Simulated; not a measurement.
## How the smearing shapes the phonons of Au-Pd stack of (100) layers

Aim: see how the phonons of Au-Pd stack of (100) layers along the first symmetry line respond to the electronic smearing. The first relaxation steps of the session are not shown, so no cell shown is the starting entry, unless a step says so.

Method: DFT PBEsol, scalar-relativistic, plane waves, PAW; PAW set soft_1.

## (1) The cell after earlier relaxation steps

The cell holds 2 atoms: 1 Au and 1 Pd. Its edges and angles: a = 2.657 Å, b = 2.657 Å, c = 27.690 Å, α = 90.0°, β = 90.0°, γ = 90.0°. Vacuum lies along c.

## (2) Relaxing tightly for phonons

Phonons are second derivatives about the minimum, so the remaining forces must be small: the thresholds are tightened. Earlier relaxation steps are not shown.

input.yaml reads:

```yaml
crystal:
  lattice:
    - [2.6574596589, 0.0, 0.0]
    - [0.0, 2.6574596589, 0.0]
    - [0.0, 0.0, 27.6899999434]
  atoms:
    - { symbol: Au, position: [0.0, 0.0, 0.1957577829] }
    - { symbol: Pd, position: [0.5, 0.5, 0.2717395095] }
  periodic: [true, true, false]
kpoints:
  mp_grid: { grid: [12, 12, 1] }
hamiltonian:
  xc: pbesol
  pseudopotentials: { kind: paw, paw: { folder: soft_1 }, xc_functional: pbe }
scf:
  occupations: { method: methfessel_paxton, width: 0.2 }
output:
  forces: true
  stress: true
  eigenvalues: true
relax:
  adjacent_minimum: "off"
  f_tol: 0.001
  max_steps: 60
  cell: { stress_2d_tol: 0.002 }
```

The run is started by

```
$ dft run input.yaml --threads 4 --pin off --max-ram 12288MiB --backend cpu --events-out ev --progress --plain --runs-dir out
```

Numbers of over 12 decimals in the logs are rounded to 6 here.

Log:

```text
[the first part of the log is left out]
  E_xc         = -350.259773
  E_vxc        = -433.683816  (∫ρ·V_xc dr)
  E_paw        = -13336.966646  (= ΣΔE_a)
  E_vpaw       = -827.255461  (= ΣTr[D̂ρ^β])
  E_aug_tail   = 0.001846  (compensation charges beyond the density's cutoff)
  E_ewald      = 44135.449123
  E_core_change = 0.612052  (= ΣΔE_core)
  E_smearing   = 0.006685  (= −TS)
  E_closure    = 0.000000  (closes the sum)
  Σ components = -19914.216327   (vs F -19914.216327, Δ=0.00e0)
--- Forces (eV/Å), atoms counted from 1 ---
  atom   1  Au    -0.00000000     0.00000000     0.00001012
  atom   2  Pd     0.00000000     0.00000000    -0.00001013
  max |Σ_I F_I| component: 9.04e-9 eV/Å
--- 2D stress c σ (N/m, compression-positive) ---
        0.000270       0.000000       0.000000
        0.000000       0.000270       0.000000
        0.000000       0.000000       0.000000
  P = ½ c Tr σ = 0.0003 N/m
--- Band table (eV; the first three rows and the last of 28) ---
  k-point 0: bands = ["-110.3875", "-88.8436", "-61.6299", "-61.6048", "-61.6048", "-54.5284", "-54.5284", "-54.4451", "-13.1633", "-11.5520", "-10.8372", "-9.2927", "-8.1099", "-7.8366", "-7.8366", "-6.6767", "-6.4412", "-5.6901", "-5.6901", "-5.2965", "-3.8389", "-0.1886", "0.0865"]
  k-point 1: bands = ["-110.3866", "-88.8416", "-61.6281", "-61.6249", "-61.6032", "-54.5500", "-54.5267", "-54.4430", "-12.9725", "-11.4309", "-10.7099", "-9.2050", "-8.1330", "-8.0441", "-7.8169", "-6.8239", "-6.1895", "-6.0317", "-5.6717", "-5.3904", "-3.3525", "-0.0464", "0.2446"]
  k-point 2: bands = ["-110.3841", "-88.8362", "-61.6797", "-61.6229", "-61.5989", "-54.6089", "-54.5219", "-54.4372", "-12.5004", "-11.0517", "-10.3525", "-9.0690", "-8.5556", "-7.8772", "-7.7696", "-7.1834", "-6.5738", "-5.7000", "-5.6600", "-5.5787", "-2.3784", "0.3779", "0.7153"]
  k-point 27: bands = ["-110.3599", "-88.7851", "-61.8705", "-61.8705", "-61.5752", "-54.8119", "-54.8119", "-54.3835", "-11.5754", "-10.2506", "-10.2506", "-10.1103", "-7.0932", "-7.0787", "-7.0787", "-5.8824", "-5.3195", "-4.2791", "-0.1636", "-0.1636", "3.3139", "4.1052", "4.1052"]
--- Relaxed structure (4 steps of the walk, 4 accepted, 1 SCFs on fresh bases) ---
  F+E_penalty+E_count = -19914.21632659 eV   max|allowed force component| = 1.012e-5 eV/Å   (the final SCF, on the basis selected at the relaxed cell)
  cell:  # Å, volume = 195.8508 Å³
    - [2.659508, 0.0, 0]
    - [0.0, 2.659508, 0.0]
    - [0, 0.0, 27.6899999434]
  atoms:
    - { symbol: Au, position: [0, 0.0, 0.195784] }
    - { symbol: Pd, position: [0.5, 0.5, 0.271713] }
```

It took 13 s on 4 threads of AMD EPYC 9R14 (Zen 4), shared host; peak memory 0.67 GiB; 46 s of CPU time.

Little changed from the start: no atom moved by 0.005 Å and no cell edge by 0.1 %.

This step gave:

- metallic on mesh: yes
- gap on the k-mesh: 0 eV

## (3) Phonons along a line: Fermi–Dirac smearing of 0.1 eV

The smearing blurs the Fermi surface that screens the phonons; a Fermi–Dirac width is an electronic temperature.

input.yaml reads:

```yaml
crystal:
  lattice:
    - [2.6595075139, 0.0, 0.0]
    - [0.0, 2.6595075139, 0.0]
    - [0.0, 0.0, 27.6899999434]
  atoms:
    - { symbol: Au, position: [0.0, 0.0, 0.1957838169] }
    - { symbol: Pd, position: [0.5, 0.5, 0.2717134755] }
  periodic: [true, true, false]
kpoints:
  mp_grid: { grid: [20, 20, 1] }
hamiltonian:
  xc: pbesol
  pseudopotentials: { kind: paw, paw: { folder: soft_1 }, xc_functional: pbe }
scf:
  occupations: { method: fermi_dirac, width: 0.1 }
output:
  eigenvalues: true
phonons:
  method: dfpt
  qpoints: [[0, 0, 0], [0.0, 0.25, 0.0], [0.0, 0.5, 0.0]]
```

Log:

```text
[...]
Crystal: 2 atoms, lattice volume = 195.851 Å³
Basis set: ecut = 420 eV, 3841 PW (Γ), exchange–correlation on 36×36×384 points (8 copies of the dense FFT grid, shifted against one another)
Bands: 23, of which v1, the nominal top of the filled ones, is band 19 counted from 1 (18 counted from 0)
Symmetry: 8 space group operations
k-points: 66 of 400
[...]
SCF iter   1: F=—  HF=-19915.977698 eV  |F-HF|=—  |Δ(HF+E_count)|=         —  Δρ=6.07e-2  dr2=1.33e1  ethr=3.10e-3  ⟨swp⟩=12.9  Hψ=11822  notcnv=0
[...]
SCF iter  13: F=-19914.242268 eV  HF=-19914.242268 eV  |F-HF|=2.76e-10  |Δ(HF+E_count)|=  5.82e-10  Δρ=4.75e-8  dr2=6.24e-12  ethr=1.00e-12  ⟨swp⟩=18.7  Hψ=12621  notcnv=0
SCF 1 converged in 13 iterations: F = -19914.242268 eV  dr2 = 6.24e-12
[...]
NSCF: frozen V_eff on 66 k-points
[...]
DFPT response loops at q = (0, 0, 0) (fractional): preconditioner auto → none (partly filled bands, converged f_vac=0.780); β = 0.50; Broyden in place of MSR1
[...]
SCF converged after 13 iterations
Free energy (F): -19914.242268 eV
[...]
Internal energy: -19914.186063 eV  (E = F + TS)
E sigma→0 (E₀):  -19914.214165 eV
Entropy (-TS):   -0.056205 eV (-28.102 meV/atom)
Fermi energy:    -5.417890 eV
[...]
--- Band table (eV; the first three rows and the last of 66) ---
  k-point 0: bands = [... 15 lower, -6.7064, -6.4770, -5.7507, -5.7507, -5.3373, -3.8661, -0.1927, 0.0793]
  k-point 1: bands = [... 15 lower, -6.7617, -6.3751, -5.8938, -5.7425, -5.3722, -3.6721, -0.1415, 0.1364]
  k-point 2: bands = [... 15 lower, -6.9138, -6.2125, -6.1198, -5.7270, -5.4691, -3.2089, 0.0115, 0.3071]
  k-point 65: bands = [... 15 lower, -5.9400, -5.3473, -4.3277, -0.1971, -0.1971, 3.2847, 4.0715, 4.0715]
--- Phonons (Γ-DFPT): 4 representative perturbations + reference (Σ response iterations 19) ---
  ASR residual: 7.739e-5 → 0.000e0 eV/Å²; symmetrization residual: 1.868e-5 eV/Å²
  ASR residual per site (eV/Å²): 4.06e-5 7.74e-5
  Γ frequencies (cm⁻¹): 0.00 0.00 0.00 77.55 77.55 146.05
  non-analytic LO–TO correction: not included (Born effective charges unavailable; polar crystals: no LO–TO splitting at Γ)
--- Phonons (arbitrary-q DFPT): 3 explicit q-points ---
  q = [0, 0, 0] (of the zone-centre solve; hermiticity 6.89e-6, symmetrization 1.64e-11): -0.00 -0.00 0.00 77.55 77.55 146.05
  q = [0, 0.25, 0] (6 solved perturbations on 220 of 400 k-point pairs; hermiticity 2.15e-6, symmetrization 8.12e-9): 10.30 34.56 68.35 103.65 145.59 156.04
[...]
sum rule: each row above includes the acoustic sum rule's correction from the zone centre's row sums; it moved no ω² by more than (0.44 cm⁻¹)²
```

Elapsed: 3 min, on 4 threads; peak memory 2.2 GiB.

Each wavevector solved by linear response. The frequency by |q| along the line:

| \|q\| along the line (Å⁻¹) | mode 1 (cm⁻¹) | mode 2 (cm⁻¹) | mode 3 (cm⁻¹) | mode 4 (cm⁻¹) | mode 5 (cm⁻¹) | mode 6 (cm⁻¹) |
| --- | --- | --- | --- | --- | --- | --- |
| 0.000 | 0 | 0 | 0 | 77.5 | 77.5 | 146 |
| 0.591 | 10.3 | 34.6 | 68.3 | 104 | 146 | 156 |
| 1.181 | 24.6 | 50.9 | 66.2 | 95.7 | 191 | 192 |

## (4) Phonons along a line: Fermi–Dirac smearing of 0.25 eV

Each wavevector is solved by itself, so no interpolation smooths a dip of the branch.

input.yaml: that of step 3 with these lines changed.

```diff
@@ -15,3 +15,3 @@
 scf:
-  occupations: { method: fermi_dirac, width: 0.1 }
+  occupations: { method: fermi_dirac, width: 0.25 }
 output:
```

Wider smearing eases the sum over k-points of a metal but moves the result away from its zero-temperature value.

Log:

```text
band count auto-derived: 26 (N_el = 37.0; filled up to band 19; 23 by the electrons, moments and atoms)
[...]
Crystal: 2 atoms, lattice volume = 195.851 Å³
Basis set: ecut = 420 eV, 3841 PW (Γ), exchange–correlation on 36×36×384 points (8 copies of the dense FFT grid, shifted against one another)
Bands: 26, of which v1, the nominal top of the filled ones, is band 19 counted from 1 (18 counted from 0)
[... 1 set-up line as in the run before ...]
k-points: 66 of 400
[...]
SCF iter   1: F=—  HF=-19916.188143 eV  |F-HF|=—  |Δ(HF+E_count)|=         —  Δρ=6.14e-2  dr2=1.40e1  ethr=3.10e-3  ⟨swp⟩=13.3  Hψ=13368  notcnv=0
[...]
SCF iter  13: F=-19914.388972 eV  HF=-19914.388972 eV  |F-HF|=2.26e-10  |Δ(HF+E_count)|=  1.82e-10  Δρ=3.32e-8  dr2=2.30e-12  ethr=1.00e-12  ⟨swp⟩=21.2  Hψ=14492  notcnv=0
SCF 1 converged in 13 iterations: F = -19914.388972 eV  dr2 = 2.30e-12
[...]
SCF converged after 13 iterations
Free energy (F): -19914.388972 eV
[...]
Internal energy: -19914.041909 eV  (E = F + TS)
E sigma→0 (E₀):  -19914.215441 eV
Entropy (-TS):   -0.347063 eV (-173.531 meV/atom)
Fermi energy:    -5.368050 eV
[...]
--- Band table (eV; the first three rows and the last of 66) ---
  k-point 0: bands = [... 15 lower, -6.7834, -6.5583, -5.8831, -5.8831, -5.4475, -3.9254, -0.2077 (-0.2361°), 0.0719, ... 3 higher]
  k-point 1: bands = [... 15 lower, -6.8390, -6.4563, -6.0228, -5.8747, -5.4823, -3.7345, -0.1566 (-0.1846°), 0.1288, ... 3 higher]
  k-point 2: bands = [... 15 lower, -6.9916, -6.3325, -6.2051, -5.8588, -5.5790, -3.2746, -0.0036 (-0.0303°), 0.2992, ... 3 higher]
  k-point 65: bands = [... 15 lower, -6.0799, -5.4231, -4.4314, -0.2703, -0.2703, 3.2171, 3.9967, 3.9967, ... 3 higher]
  ° read free of the cell's end (the report's vacuum.weakly_bound_levels)
[...]
ASR residual: 2.153e-4 → 0.000e0 eV/Å²; symmetrization residual: 2.025e-5 eV/Å²
  ASR residual per site (eV/Å²): 2.15e-4 1.29e-4
  Γ frequencies (cm⁻¹): 0.00 0.00 0.00 77.89 77.89 143.85
[...]
--- Phonons (arbitrary-q DFPT): 3 explicit q-points ---
[...]
```

Elapsed: 3.4 min, on 4 threads; peak memory 2.4 GiB.

Each wavevector solved by linear response. Frequency against |q| along the line:

| \|q\| along the line (Å⁻¹) | mode 1 (cm⁻¹) | mode 2 (cm⁻¹) | mode 3 (cm⁻¹) | mode 4 (cm⁻¹) | mode 5 (cm⁻¹) | mode 6 (cm⁻¹) |
| --- | --- | --- | --- | --- | --- | --- |
| 0.000 | 0 | 0 | 0 | 77.9 | 77.9 | 144 |
| 0.591 | 7.68 | 34.8 | 67.2 | 102 | 145 | 155 |
| 1.181 | 26.9 | 48.7 | 66.2 | 97.7 | 190 | 190 |

Against step 3 (now smearing width 0.25 eV), the free energy moves by -73.4 meV an atom.

## (5) Wavevectors along a line: Fermi–Dirac smearing of 0.04 eV

Each wavevector is solved by itself, so no interpolation smooths a dip of the branch.

input.yaml: that of step 4 with these lines changed.

```diff
@@ -15,3 +15,3 @@
 scf:
-  occupations: { method: fermi_dirac, width: 0.25 }
+  occupations: { method: fermi_dirac, width: 0.04 }
 output:
```

Narrower smearing comes nearer the zero-temperature value but asks more of the mesh.

Log:

```text
[...]
Crystal: 2 atoms, lattice volume = 195.851 Å³
Basis set: ecut = 420 eV, 3841 PW (Γ), exchange–correlation on 36×36×384 points (8 copies of the dense FFT grid, shifted against one another)
Bands: 23, of which v1, the nominal top of the filled ones, is band 19 counted from 1 (18 counted from 0)
[... 1 set-up line as in the run before ...]
k-points: 66 of 400
[...]
SCF iter   1: F=—  HF=-19915.938020 eV  |F-HF|=—  |Δ(HF+E_count)|=         —  Δρ=6.05e-2  dr2=1.31e1  ethr=3.10e-3  ⟨swp⟩=14.2  Hψ=12384  notcnv=0
[...]
SCF iter  14: F=-19914.218984 eV  HF=-19914.218984 eV  |F-HF|=1.20e-10  |Δ(HF+E_count)|=  3.93e-10  Δρ=3.07e-8  dr2=2.40e-12  ethr=1.00e-12  ⟨swp⟩=20.0  Hψ=12181  notcnv=0
SCF 1 converged in 14 iterations: F = -19914.218984 eV  dr2 = 2.40e-12
[...]
SCF converged after 14 iterations
Free energy (F): -19914.218984 eV
[...]
Internal energy: -19914.210644 eV  (E = F + TS)
E sigma→0 (E₀):  -19914.214814 eV
Entropy (-TS):   -0.008340 eV (-4.170 meV/atom)
Fermi energy:    -5.414405 eV
[...]
--- Band table (eV; the first three rows and the last of 66) ---
  k-point 0: bands = [... 15 lower, -6.6759, -6.4513, -5.7088, -5.7088, -5.3032, -3.8466, -0.1883, 0.0821]
  k-point 1: bands = [... 15 lower, -6.7311, -6.3492, -5.8531, -5.7007, -5.3382, -3.6515, -0.1372, 0.1392]
  k-point 2: bands = [... 15 lower, -6.8832, -6.1757, -6.0916, -5.6853, -5.4351, -3.1871, 0.0160, 0.3100]
  k-point 65: bands = [... 15 lower, -5.8984, -5.3161, -4.2949, -0.1708, -0.1708, 3.3104, 4.0972, 4.0972]
[...]
ASR residual: 1.463e-4 → 0.000e0 eV/Å²; symmetrization residual: 2.323e-5 eV/Å²
  ASR residual per site (eV/Å²): 7.87e-5 1.46e-4
  Γ frequencies (cm⁻¹): 0.00 0.00 0.00 77.11 77.11 146.84
[...]
--- Phonons (arbitrary-q DFPT): 3 explicit q-points ---
[...]
```

Elapsed: 3.3 min, on 4 threads; peak memory 2.2 GiB.

Each wavevector solved by linear response. Frequency against |q| along the line:

| \|q\| along the line (Å⁻¹) | mode 1 (cm⁻¹) | mode 2 (cm⁻¹) | mode 3 (cm⁻¹) | mode 4 (cm⁻¹) | mode 5 (cm⁻¹) | mode 6 (cm⁻¹) |
| --- | --- | --- | --- | --- | --- | --- |
| 0.000 | 0 | 0 | 0 | 77.1 | 77.1 | 147 |
| 0.591 | 10.9 | 34.5 | 68.5 | 104 | 146 | 157 |
| 1.181 | 23.0 | 46.1 | 66.1 | 95.6 | 191 | 193 |

Against step 3 (now smearing width 0.04 eV), the free energy moves by +11.6 meV an atom.

## (6) Wavevectors along a line: Methfessel–Paxton smearing of 0.2 eV

Each wavevector is solved by itself, so no interpolation smooths a dip of the branch.

input.yaml: that of step 5 with these lines changed.

```diff
@@ -15,3 +15,3 @@
 scf:
-  occupations: { method: fermi_dirac, width: 0.04 }
+  occupations: { method: methfessel_paxton, width: 0.2 }
 output:
```

Log:

```text
[...]
Crystal: 2 atoms, lattice volume = 195.851 Å³
Basis set: ecut = 420 eV, 3841 PW (Γ), exchange–correlation on 36×36×384 points (8 copies of the dense FFT grid, shifted against one another)
Bands: 23, of which v1, the nominal top of the filled ones, is band 19 counted from 1 (18 counted from 0)
[... 1 set-up line as in the run before ...]
k-points: 66 of 400
[...]
SCF iter   1: F=—  HF=-19915.930997 eV  |F-HF|=—  |Δ(HF+E_count)|=         —  Δρ=6.05e-2  dr2=1.32e1  ethr=3.10e-3  ⟨swp⟩=11.7  Hψ=11323  notcnv=0
[...]
SCF iter  13: F=-19914.213627 eV  HF=-19914.213627 eV  |F-HF|=4.73e-11  |Δ(HF+E_count)|=  9.06e-10  S|Δr|=    0.00e0  Δρ=4.02e-8  dr2=5.17e-12  ethr=1.00e-12  ⟨swp⟩=21.3  Hψ=13328  notcnv=0
SCF 1 converged in 13 iterations: F = -19914.213627 eV  dr2 = 5.17e-12
[...]
SCF converged after 13 iterations
Stability not checked: this state was not tested for a lower state beside it, because cold or Methfessel-Paxton smearing, or corrected tetrahedra, fill the levels in a way that the test cannot read (fill_not_monotonic; see scf.lower_state_search)
Free energy (F): -19914.213627 eV
[...]
Internal energy: -19914.217394 eV  (E = F + TS)
E sigma→0 (E₀):  -19914.214569 eV
Entropy (-TS):   0.003768 eV (1.884 meV/atom)
Fermi energy:    -5.424666 eV
[...]
--- Band table (eV; the first three rows and the last of 66) ---
  k-point 0: bands = [... 15 lower, -6.6737, -6.4431, -5.6952, -5.6952, -5.3011, -3.8411, -0.1868, 0.0825]
  k-point 1: bands = [... 15 lower, -6.7288, -6.3412, -5.8398, -5.6872, -5.3361, -3.6457, -0.1356, 0.1396]
  k-point 2: bands = [... 15 lower, -6.8807, -6.1639, -6.0828, -5.6720, -5.4329, -3.1810, 0.0175, 0.3104]
  k-point 65: bands = [... 15 lower, -5.8833, -5.3151, -4.2913, -0.1667, -0.1667, 3.3133, 4.1010, 4.1010]
[...]
ASR residual: 4.658e-5 → 0.000e0 eV/Å²; symmetrization residual: 2.163e-5 eV/Å²
  ASR residual per site (eV/Å²): 2.15e-5 4.66e-5
  Γ frequencies (cm⁻¹): 0.00 0.00 0.00 76.86 76.86 147.13
[...]
--- Phonons (arbitrary-q DFPT): 3 explicit q-points ---
[...]
```

Run time: 3 min. Hardware: 4 threads; peak memory 2.2 GiB.

Each wavevector solved by linear response. The frequency by |q| along the line:

| \|q\| along the line (Å⁻¹) | mode 1 (cm⁻¹) | mode 2 (cm⁻¹) | mode 3 (cm⁻¹) | mode 4 (cm⁻¹) | mode 5 (cm⁻¹) | mode 6 (cm⁻¹) |
| --- | --- | --- | --- | --- | --- | --- |
| 0.000 | 0 | 0 | 0 | 76.9 | 76.9 | 147 |
| 0.591 | 12.2 | 34.4 | 68.5 | 104 | 146 | 157 |
| 1.181 | 23.4 | 50.4 | 66.2 | 93.1 | 191 | 193 |

Against step 3 (now occupations Methfessel-Paxton and smearing width 0.2 eV), the free energy moves by +14.3 meV an atom.

## (7) The lowest branch at each setting

Lowest frequency against |q| along the line:

| \|q\| along the line (Å⁻¹) | fermi dirac 0.1 eV, k 20x20x1 (cm⁻¹) | fermi dirac 0.25 eV, k 20x20x1 (cm⁻¹) | fermi dirac 0.04 eV, k 20x20x1 (cm⁻¹) | methfessel paxton 0.2 eV, k 20x20x1 (cm⁻¹) |
| --- | --- | --- | --- | --- |
| 0.000 | 0 | 0 | 0 | 0 |
| 0.591 | 10.3 | 7.68 | 10.9 | 12.2 |
| 1.181 | 24.6 | 26.9 | 23.0 | 23.4 |

## (8) Outcome

| Item | Value |
| --- | --- |
| phonon run of the rows without a label of their own | PBEsol, k 20×20×1 |
| lowest branch at the last solved point, Fermi–Dirac 0.1 eV | 24.6 cm⁻¹ at \|q\| = 1.18 Å⁻¹ |
| lowest branch at the last solved point, Fermi–Dirac 0.25 eV | 26.9 cm⁻¹ at \|q\| = 1.18 Å⁻¹ |
| lowest branch at the last solved point, Fermi–Dirac 0.04 eV | 23.0 cm⁻¹ at \|q\| = 1.18 Å⁻¹ |
| lowest branch at the last solved point, Methfessel–Paxton 0.2 eV | 23.4 cm⁻¹ at \|q\| = 1.18 Å⁻¹ |

What this shows: No branch softens by more than 4 % of the top frequency as the smearing narrows, so no anomaly that hangs on the smearing shows at these points. The line holds 3 wavevectors, so a narrow dip between them would be missed. Between Fermi–Dirac 0.25 eV and Fermi–Dirac 0.04 eV the largest change, with modes counted by rank of frequency, is in mode 1 at |q| = 1.18 Å⁻¹, from 26.9 to 23.0 cm⁻¹. Where branches cross, a count by rank can hide a softening. At the narrowest width the k mesh may not resolve the Fermi surface, so part of the change can be mesh noise. Spin–orbit coupling, left out here, matters for Au. The PAW files were made for PBE; under other functionals the run regenerates their frozen core. The structure was built by hand as an ordered model, and its stability against other phases was not tested.

[Logs are printed without paths, hosts, clocks, repeated set-up lines and the standing remarks that a program may print on its own settings, such as how far it seeks lower states.]

[Hosts, paths, dates, database ids (printed as entryN), source tags and the programs' standing remarks are cut or masked in the printed files.]
